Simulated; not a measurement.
# Magnetic state of free-standing square Fe monolayer from several starts

Wanted: the moments of free-standing square Fe monolayer and the energy of each order that was tried.

Main program and level: unnamed code; PBEsol; plane-wave spin-polarised DFT, collinear, PAW, relaxation of atoms; PAW set soft_1.

Most raw output is cut from this account.

In doubt: warnings of the run leave room for a lower electronic state (steps 5, 6), so energies may not be the lowest and differences between runs may mislead.

**1. The starting structure**

The cell holds 1 atom: 1 Fe. Its edges and angles: a = 3.024 Å, b = 3.024 Å, c = 14.000 Å, α = 90.0°, β = 90.0°, γ = 90.0°. model lattice. Vacuum lies along c.

**2. A first, coarse relaxation**

Contents of input.yaml:

```yaml
crystal:
  lattice:
    - [3.024, 0.0, 0.0]
    - [0.0, 3.024, 0.0]
    - [0.0, 0.0, 14.0]
  atoms:
    - { symbol: Fe, position: [0.0, 0.0, 0.5], spin: 2.8 }
magnetization:
  spin_polarized: true
kpoints:
  mp_grid: { grid: [8, 8, 1] }
hamiltonian:
  xc: pbesol
  pseudopotentials: { kind: paw, paw: { folder: soft_1 }, xc_functional: pbe }
scf:
  occupations: { method: fermi_dirac, width: 0.05 }
  lower_state_search: "off"
relax:
  adjacent_minimum: "off"
  f_tol: 0.05
  max_steps: 40
```

The run is started by

```bash
> dft run input.yaml --threads 4 --pin off --max-ram 8192MiB --backend cpu --events-out ev --progress --plain --runs-dir out
```

It took 2.3 s on 4 threads of Intel Xeon Platinum 8375C at 2.90GHz (Ice Lake), shared host; peak memory 0.41 GiB.

The forces vanish from the start, and no atom moves.

**3. Relaxation**

Against step 2, at the same geometry, the k-mesh and the force threshold change.

input.yaml: that of step 2 with these lines changed.

```diff
@@ -10,3 +10,3 @@
 kpoints:
-  mp_grid: { grid: [8, 8, 1] }
+  mp_grid: { grid: [12, 12, 1] }
 hamiltonian:
@@ -19,3 +19,3 @@
   adjacent_minimum: "off"
-  f_tol: 0.05
-  max_steps: 40
+  f_tol: 0.01
+  max_steps: 60
```

Elapsed: 1.5 s, on 4 threads; peak memory 0.45 GiB.

The forces vanish from the start, and no atom moves.

**4. Start 1: ferro +**

The first start has every moment pointing the same way.

input.yaml, the sections that differ from step 3:

```yaml
scf:
  occupations: { method: fermi_dirac, width: 0.05 }
checkpoint:
  write: ground.run
  compress: false
  write_wavefunctions: false
  write_every: 100000
# crystal, magnetization, kpoints, hamiltonian: as in step 3
# relax: removed
```

It took 1.5 s on 4 threads; peak memory 0.45 GiB.

Site moment by atom:

```tsv
atom	site moment (μB)
Fe1	3.34
```

The run ends ferromagnetic, with moments up to 3.34 μB.

**5. Order 2, typed as antiferro q=(1/2,1/2,0) +−**

Wavevectors q are in fractions of the reciprocal vectors of the first cell as typed.

Opposed moments come next; the k mesh has the same density, so that energies compare.

The cell is doubled to 2 atoms to hold this order.

input.yaml, the sections that differ from step 4:

```yaml
crystal:
  lattice:
    - [6.048, 0.0, 0.0]
    - [3.024, 3.024, 0.0]
    - [0.0, 0.0, 14.0]
  atoms:
    - { symbol: Fe, position: [0.0, 0.0, 0.5], spin: 2.8 }
    - { symbol: Fe, position: [0.5, 0.0, 0.5], spin: -2.8 }
kpoints:
  mp_grid: { grid: [6, 12, 1] }
# magnetization, hamiltonian, scf, checkpoint: as in step 4
```

The job ended after 27 s (4 threads; peak memory 0.98 GiB).

Site moment by atom:

```tsv
atom	site moment (μB)
Fe1	3.33
Fe2	-3.33
```

The run ends antiferromagnetic, with moments up to 3.33 μB, 139 meV an atom above the first run in free energy.

**6. Order 3, typed as antiferro q=(0,1/2,0) +−**

A self-consistent run from these starting moments shows which magnetic state they lead to.

This order needs a doubled cell of 2 atoms.

This run holds the same structure in another cell (a 6.048 → 3.024 Å, b 4.277 → 6.048 Å, γ 45.0 → 90.0°).

input.yaml, the sections that differ from step 5:

```yaml
crystal:
  lattice:
    - [3.024, 0.0, 0.0]
    - [0.0, 6.048, 0.0]
    - [0.0, 0.0, 14.0]
  atoms:
    - { symbol: Fe, position: [0.0, 0.0, 0.5], spin: 2.8 }
    - { symbol: Fe, position: [0.0, 0.5, 0.5], spin: -2.8 }
kpoints:
  mp_grid: { grid: [12, 6, 1] }
# magnetization, hamiltonian, scf, checkpoint: as in step 5
```

Run time: 13 s. Hardware: 4 threads; peak memory 1 GiB; 48 s of CPU time.

Site moment by atom:

```tsv
atom	site moment (μB)
Fe1	3.36
Fe2	-3.36
```

The run ends antiferromagnetic, with moments up to 3.36 μB, 104 meV an atom above the first run in free energy.

**7. Ranking**

Lowest of the starts tried; no proof of the ground state. Ranking, by row:

```tsv
typed order	final state	order kept	energy over the lowest (meV an atom)	energy (meV a magnetic atom)	largest moment (μB)	net moment (μB a cell)	atoms
ferro +	ferromagnetic	yes	0	0	3.337	3.388	1
antiferro q=(0,1/2,0) +-	antiferromagnetic	yes	103.5	103.5	3.356	0	2
antiferro q=(1/2,1/2,0) +-	antiferromagnetic	yes	138.6	138.6	3.332	0	2
```

**8. Against a Heisenberg model**

Couplings from a run on the lowest state (constrained moments), for some of the shells:

```tsv
pair	distance (Å)	mean J (meV)	range within the shell (meV)
Fe–Fe	3.02	17.2	0
Fe–Fe	4.28	5.96	0
```

With E = −Σ J e·e over ordered pairs, summed pair by pair out to 6.05 Å, the orders cost (meV a magnetic atom):

```tsv
typed order	self-consistent	from the couplings
ferro +	0.0	0.0
antiferro q=(0,1/2,0) +-	103.5	116.4
antiferro q=(1/2,1/2,0) +-	138.6	137.5
```

**9. What came out**

| Quantity | Value |
| --- | --- |
| lowest state found | ferromagnetic (typed ferro +) |
| largest site moment in that state | 3.34 μB |
| net moment a cell in that state | 3.39 μB |
| next state | antiferromagnetic, 104 meV a magnetic atom higher |

Of the runs that finished, the ferromagnetic state from the start «ferro +» lies lowest, with moments up to 3.34 μB, 104 meV a magnetic atom below the next, an antiferromagnetic state. The moments on Fe change by no more than 1 % between the orders, so they keep their size. A coupling run on the lowest state with moments reads a negative rotation (-0.20 meV a cell at q = (0.10, 0.10, 0.00) of its cell, a point of a coarse mesh), so another order, collinear or not, may lie lower; for orders in the ranking the self-consistent energies outweigh this reading. The couplings rank the orders as the self-consistent runs do; the largest miss is 12.9 meV, on an order at 104 meV.

What this leaves open: Only free energies at a smearing of 0.05 eV are compared; with states at the Fermi level the differences shift at zero width. Only the starts of this study were tried; further patterns, canted and longer-period orders are not in the ranking.

[Logs and program files are shortened in this print: banners, set-up blocks, solver, clock and traceback lines can be left out without a mark of their own.]

[Logs are printed without paths, hosts, clocks, repeated set-up lines and the standing remarks that a program may print on its own settings, such as how far it seeks lower states.]

[Hosts, paths, dates, database ids (printed as entryN), source tags and the programs' standing remarks are cut or masked in the printed files.]

[Where a cell is said to come from a database of computed structures, the database is the Materials Project.]
